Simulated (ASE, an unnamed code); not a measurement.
# Random fluorite-type (Ti, Ce, Zr, Sn, Hf)O2 solid solution (96 atoms): cost and accuracy of settings, part 3 of 3

One fixed geometry of random fluorite-type (Ti, Ce, Zr, Sn, Hf)O2 solid solution (96 atoms) is solved on a ladder of settings. A setting counts as converged where the r.m.s. difference of forces stays under 1 % of the r.m.s. force.

unnamed code; Kohn-Sham DFT, PBE, PAW (set soft_2), plane waves.

The cell: 6 Ce, 64 O, 6 Hf, 8 Ti, 6 Sn and 6 Zr. The host structure and its lattice constant were typed by rule, without a check against the phase diagram. The main run has no spin polarisation. Only the Γ point is sampled in the main run, in a cell whose shortest periodic width is 10 Å. No spin–orbit coupling is included.

So far. Step 7 (Dispersion D3(BJ)+ATM): Forces differ from the reference by 1.9 meV/Å r.m.s., 0.22 % of their size; the pressure by -3.3 GPa. Step 8 (Cutoff 500 eV): Forces differ from the reference by 1.2 meV/Å r.m.s., 0.13 % of their size, well within a tolerance of 1 %; the energy by -4.7 meV/atom and the pressure by -0.033 GPa.

## Step 10: What the reference run shows

With the settings judged, the reference run is read for its physics.

Length of the force by element:

| element | coordination | atoms | mean length of the force (eV/Å) | spread | least | most |
| --- | --- | --- | --- | --- | --- | --- |
| Ce | all | 6 | 0.920 | 0.614 | 0.253 | 1.85 |
| Hf | all | 6 | 0.598 | 0.353 | 0.277 | 1.30 |
| O | all | 64 | 1.60 | 0.745 | 0.359 | 3.62 |
| Sn | all | 6 | 0.776 | 0.300 | 0.433 | 1.39 |
| Ti | all | 8 | 0.416 | 0.139 | 0.265 | 0.719 |
| Zr | all | 6 | 0.593 | 0.239 | 0.148 | 0.891 |

Löwdin charges by element (they lack the spilled electrons, 0.031 e an atom on average):

```
element  coordination  atoms  mean charge (e)  spread   least    most
     Ce           all      6            0.668  0.0093   0.657   0.685
     Hf           all      6             1.49  0.0055    1.48    1.49
      O           all     64           -0.637  0.0752  -0.734  -0.412
     Sn           all      6             1.66  0.0109    1.65    1.69
     Ti           all      8             1.48  0.0042    1.47    1.49
     Zr           all      6             1.51  0.0069    1.50    1.52
```

Charge against the make-up of the first shell:

```
Ce neighbours of O  atoms  mean charge (e)
                 0     29           -0.704
                 1     25           -0.612
                 2      7            -0.54
                 3      3           -0.433
```

Density of states as counts of states in windows of 0.5 eV (from the Fermi level), total and the larger projections:

```csv
from (eV),to (eV),total,O p,Ce f
-10,-8.5,0.0,0.0,0.0
-8.5,-8,4.0,2.1,0.0
-8,-7.5,4.0,2.2,0.0
-7.5,-7,4.0,2.3,0.0
-7,-6.5,0.0,0.0,0.0
-6.5,-6,14.1,9.6,0.0
-6,-5.5,23.0,16.4,0.1
-5.5,-5,28.8,21.5,0.1
-5,-4.5,34.5,25.4,0.2
-4.5,-4,42.6,32.3,0.4
-4,-3.5,39.0,31.0,0.5
-3.5,-3,43.6,36.7,0.5
-3,-2.5,28.3,24.3,0.5
-2.5,-2,24.9,20.4,0.5
-2,-1.5,36.4,31.0,0.7
-1.5,-1,46.8,41.6,2.2
-1,-0.5,9.9,9.6,0.1
-0.5,0.5,0.0,0.0,0.0
0.5,1,22.9,1.8,0.3
1,1.5,9.1,0.9,0.2
1.5,2,28.2,1.7,19.5
2,2.5,66.3,6.3,40.2
2.5,3,39.8,7.8,12.0
```

The curve was stored every 0.10 eV, coarse against its broadening of 0.08 eV, so these counts are rough.

Between -26 and -10 eV lie 308 more states.

The stored curve holds about 692 of the 864 electrons; the rest, give or take the few that broadening carries across the Fermi level, lie in deeper levels below its range.

Not all projections were asked for or kept, so they needn't add up to the total.

The levels nearest the highest filled one (over half full), pooled over k-points and spins:

| level less the highest filled one (eV) | occupation |
| --- | --- |
| -0.336 | 2 |
| -0.294 | 2 |
| -0.211 | 2 |
| -0.0734 | 2 |
| -0.0412 | 2 |
| 0 | 2 |
| 1.33 | 0 |
| 1.42 | 0 |
| 1.48 | 0 |
| 1.51 | 0 |
| 1.53 | 0 |
| 1.54 | 0 |

Electrostatic potential energy in the ac plane at fractional y = 0.001, with atoms of Ce and Ti and Hf and Sn and Zr within 0.2 Å of it. With pseudopotentials it is smooth inside the atoms' cores, unlike the true potential.

Ten even steps from '0' (-41 eV) to '9' (17 eV), each cell a mean:
```
01479999999840002689999998520
34789999999974236899999999753
78999999999998788999999999987
99999876789999999998766789999
99998678768999999987311378999
99997699967999999985000058999
99997699967999999985100058999
99998766678999999997522579999
89999988899999999999877899999
67899999999987678999999999976
23689999999974335899999999742
32479999999852223799999998622
22589999999853224799999998632
35789999999985456899999999864
78999999999998889999999999988
99999876789999999998766799999
99998632368999999987688679999
99997422247999999986899868999
99998522258999999986899768999
99999754579999999997676689999
89999988899999999999877899998
56899999999987667999999999875
12589999999862014799999998631
00379999999730001689999998510
```
Columns run along a (10.2 Å; values clipped at the 3rd and 97th percentile), rows up along c (10.2 Å). Atoms in or near the plane, at fractional coordinates: Ce at (0.00, 0.00), Ti at (0.25, 0.25), Hf at (0.00, 0.50), Sn at (0.25, 0.75), Zr at (0.50, 0.00), Sn at (0.75, 0.25), Ti at (0.50, 0.50), Zr at (0.75, 0.75).

Valence density in the ac plane at fractional y = 0.001, with atoms of Ce and Ti and Hf and Sn and Zr within 0.2 Å of it. It is the smooth field of the valence electrons, not physical close to the nuclei.

Values in e/Å³, 13 rows by 16 columns, each cell a mean:
```
 1  1  0  0  0  0  0  2  3  1  0  0  0  0  1  2
 0  0  0  0  0  0  0  0  0  0  0  0  0  0  0  0
 0  0  0  3  5  1  0  0  0  0  0  2  3  1  0  0
 0  0  0  5  8  1  0  0  0  0  0  3  3  1  0  0
 0  0  0  0  0  0  0  0  0  0  0  0  1  0  0  0
 6  1  0  0  0  0  0  2  2  0  0  0  0  0  0  4
20  2  0  0  0  0  0  5  7  1  0  0  0  0  1 14
 2  0  0  0  0  0  0  1  1  0  0  0  0  0  0  2
 0  0  0  1  1  0  0  0  0  0  0  1  1  0  0  0
 0  0  0  5  7  1  0  0  0  0  0  7  9  1  0  0
 0  0  0  2  2  0  0  0  0  0  0  2  3  0  0  0
 1  0  0  0  0  0  0  0  0  0  0  0  0  0  0  1
 1  1  0  0  0  0  0  3  3  1  0  0  0  0  1  1
```
Columns run along a (10.2 Å), rows up along c (10.2 Å). Atoms in or near the plane, at fractional coordinates: Ce at (0.00, 0.00), Ti at (0.25, 0.25), Hf at (0.00, 0.50), Sn at (0.25, 0.75), Zr at (0.50, 0.00), Sn at (0.75, 0.25), Ti at (0.50, 0.50), Zr at (0.75, 0.75).

Mean Löwdin charges: Ce +0.67, Hf +1.49, O -0.64, Sn +1.66, Ti +1.48, Zr +1.51 e (they miss 0.35 % of the electrons, so they add up to more than the cell's charge). The charge on O changes by +0.087 e for each Ce neighbour that takes the place of another kind, on average.

## Step 11: Distances and neighbours

These statistics describe the geometry on which the runs were made.

Density 7.21 g/cm³, 10.99 Å³ an atom.

g(r), total and by pair (bins of 0.2 Å):

```csv
r (Å),total,O-O,O-Ti,O-Ce,O-Hf,O-Sn,O-Zr
2.10,2.10,0.00,4.87,4.40,4.66,4.85,4.88
2.30,2.69,0.00,5.95,6.35,6.15,5.90,5.95
2.50,2.58,5.80,0.00,0.00,0.00,0.00,0.00
2.70,0.12,0.27,0.00,0.00,0.00,0.00,0.00
2.90,0.00,0.00,0.00,0.00,0.00,0.00,0.00
3.10,0.00,0.00,0.00,0.00,0.00,0.00,0.00
3.30,0.00,0.00,0.00,0.00,0.00,0.00,0.00
3.50,2.16,3.14,0.00,0.00,0.00,0.00,0.00
3.70,1.90,2.94,0.00,0.00,0.00,0.00,0.00
3.90,0.00,0.00,0.00,0.00,0.00,0.00,0.00
4.10,1.00,0.00,2.50,1.57,2.44,1.89,2.76
4.30,3.42,1.11,6.35,7.25,6.40,6.95,6.12
4.50,0.70,1.58,0.00,0.00,0.00,0.00,0.00
4.70,0.00,0.00,0.00,0.00,0.00,0.00,0.00
4.90,0.00,0.01,0.00,0.00,0.00,0.00,0.00
5.10,1.01,1.51,0.00,0.00,0.00,0.00,0.00
5.30,0.00,0.00,0.00,0.00,0.00,0.00,0.00
5.50,2.21,0.00,5.02,4.98,5.04,5.09,4.74
5.70,2.23,4.86,0.10,0.14,0.07,0.03,0.38
5.90,0.00,0.00,0.00,0.00,0.00,0.00,0.00
6.10,0.32,0.51,0.00,0.00,0.00,0.00,0.00
6.30,2.38,3.55,0.00,0.00,0.00,0.00,0.00
6.50,0.69,0.00,1.69,1.62,1.42,1.65,1.36
6.70,1.44,0.00,3.11,3.19,3.38,3.15,3.43
6.90,0.00,0.00,0.00,0.00,0.00,0.00,0.00
7.10,0.53,0.79,0.00,0.00,0.00,0.00,0.00
7.30,0.48,0.73,0.00,0.00,0.00,0.00,0.00
7.50,2.66,0.45,5.54,5.55,5.52,5.55,5.42
```

Bonds by pair of elements; cutoffs follow the first minimum of g(r), held within bounds set by covalent radii, and pairs that aren't listed don't count as bonded:

```csv
pair A-B,cutoff (Å),bonds,mean length (Å),spread (Å),shortest (Å),B about A,A about B
O-Ti,2.62,64,2.20,0.028,2.12,1,8
O-Ce,2.62,48,2.21,0.03,2.15,0.75,8
O-Hf,2.62,48,2.20,0.03,2.13,0.75,8
O-Sn,2.68,48,2.21,0.03,2.15,0.75,8
O-Zr,2.62,48,2.20,0.031,2.14,0.75,8
```

How many atoms have how many bonded neighbours:

```
element  mean   4  8
     Ce     8   0  6
     Hf     8   0  6
      O     4  64  0
     Sn     8   0  6
     Ti     8   0  8
     Zr     8   0  6
```

For some of the pairs, g(r) has its first main peak near 2.55 Å (O-O), 2.20 Å (O-Ti), 2.21 Å (O-Ce), 2.20 Å (O-Hf), 2.21 Å (O-Sn) and 2.20 Å (O-Zr). By these cutoffs all Ce atoms have 8, all Hf atoms have 8, all O atoms have 4 and all Sn atoms have 8 bonded neighbours.

The surroundings of O21, which bears the longest force, nearest first, numbered as they follow in the input and with coordinates relative to it.

```csv
atom,x,y,z,distance (Å),bonds,Löwdin charge (e),Fx,Fy,Fz (eV/Å)
O21,0.00,0.00,0.00,0.00,4,-0.57,1.74,2.57,-1.87
Ce16,-1.25,-1.25,1.24,2.15,8,0.66,0.02,-0.17,-0.19
Hf22,1.31,-1.25,-1.30,2.23,8,1.49,-0.50,0.00,0.01
Ti37,-1.21,1.28,-1.37,2.23,8,1.48,0.28,-0.15,0.16
Ti43,1.33,1.32,1.24,2.24,8,1.48,-0.36,-0.25,-0.01
O17,0.05,-0.04,2.47,2.47,4,-0.60,1.68,2.07,1.58
O14,0.04,-2.50,-0.03,2.50,4,-0.63,1.10,-1.32,-1.32
O71,-2.53,-0.02,-0.04,2.53,4,-0.54,-0.01,0.90,-2.26
O5,0.02,0.01,-2.57,2.57,4,-0.70,-0.54,0.49,0.49
O23,2.57,0.04,-0.06,2.57,4,-0.72,-0.34,0.02,0.71
O38,0.00,2.58,-0.01,2.58,4,-0.69,-0.11,-0.36,0.47
```

The column of bonds counts only the pairs O-Ti within 2.62 Å, O-Ce within 2.62 Å, O-Hf within 2.62 Å, O-Sn within 2.68 Å, O-Zr within 2.62 Å; other neighbours, such as metal atoms beside each other in a compound, aren't counted, and periodic images can show an atom twice.

## Step 12: Results

```yaml
free_energy_per_atom: -2619.2012 eV/atom
density: 7.206 g/cm³
pressure: 7.14 GPa
r_m_s_force_component: 0.8702 eV/Å
spacing_of_highest_filled_and_lowest_empty_level: 1.333 eV
wall_time_of_the_7_dft_runs: 10 min
```

What this shows: Tightening the reference moves its forces by 0.13 % with a cutoff of 500 eV, 2.5 % with the k-mesh 2×2×2 and 0.0013 % with the preset high at the same cutoff, so it isn't converged in k-sampling. Of the other numerical variants, cutoff 250 eV (14 %) lies over 1 %. Among the changes of functional, dispersion, potentials or spin set against this reference, functional r2SCAN (500 eV) moves the forces most, by 81 meV/Å r.m.s. (9.3 %).

Between filled and empty levels lie 1.33 eV (at Γ alone); a semilocal functional tends to put such gaps too low. With the cutoffs above, all Ce atoms have 8, all Hf atoms have 8, all O atoms have 4 and all Sn atoms have 8 bonded neighbours.

Caveats: The geometry was built by rule, was displaced at random and isn't relaxed at this level: its force components are 0.87 eV/Å r.m.s. The pressure of 7.1 GPa belongs to a cell and atoms that aren't relaxed at this level.

Wall times in the study that this comes from, which may hold more runs than are used here (Ce3Hf3Zr3Ti4Sn3O32, 96 atoms), on shared hosts:

| program | run | level | k-mesh | cutoff | hardware | runs | wall time |
| --- | --- | --- | --- | --- | --- | --- | --- |
| ASE | building the cell | – | – | – | 1 thread of Intel Xeon at 2.80GHz (Skylake/Cascade Lake) | 1 | 0.83 s |
| unnamed code | SCF and DOS | PBE | 1×1×1 | 420 eV | 4 threads of Arm Neoverse V2 | 2 | 35 to 41 s each |
| unnamed code | SCF and DOS (altered settings) | PBE | 1×1×1 | 250 eV | 4 threads of Arm Neoverse V2 | 1 | 20 s |
| unnamed code | SCF and DOS | PBE | 2×2×2 | 420 eV | 4 threads of Arm Neoverse V2 | 1 | 5.4 min |
| unnamed code | SCF and DOS | r2SCAN | 1×1×1 | 500 eV | 4 threads of Arm Neoverse V2 | 1 | 2.1 min |
| unnamed code | SCF and DOS | PBE+D3(BJ) | 1×1×1 | 420 eV | 4 threads of Arm Neoverse V2 | 1 | 33 s |
| unnamed code | SCF and DOS | PBE | 1×1×1 | 500 eV | 4 threads of Arm Neoverse V2 | 1 | 36 s |

[Logs are printed without paths, hosts, clocks, repeated set-up lines and the standing remarks that a program may print on its own settings, such as how far it seeks lower states.]

[Hosts, paths, dates, database ids (printed as entryN), source tags and the programs' standing remarks are cut or masked in the printed files.]
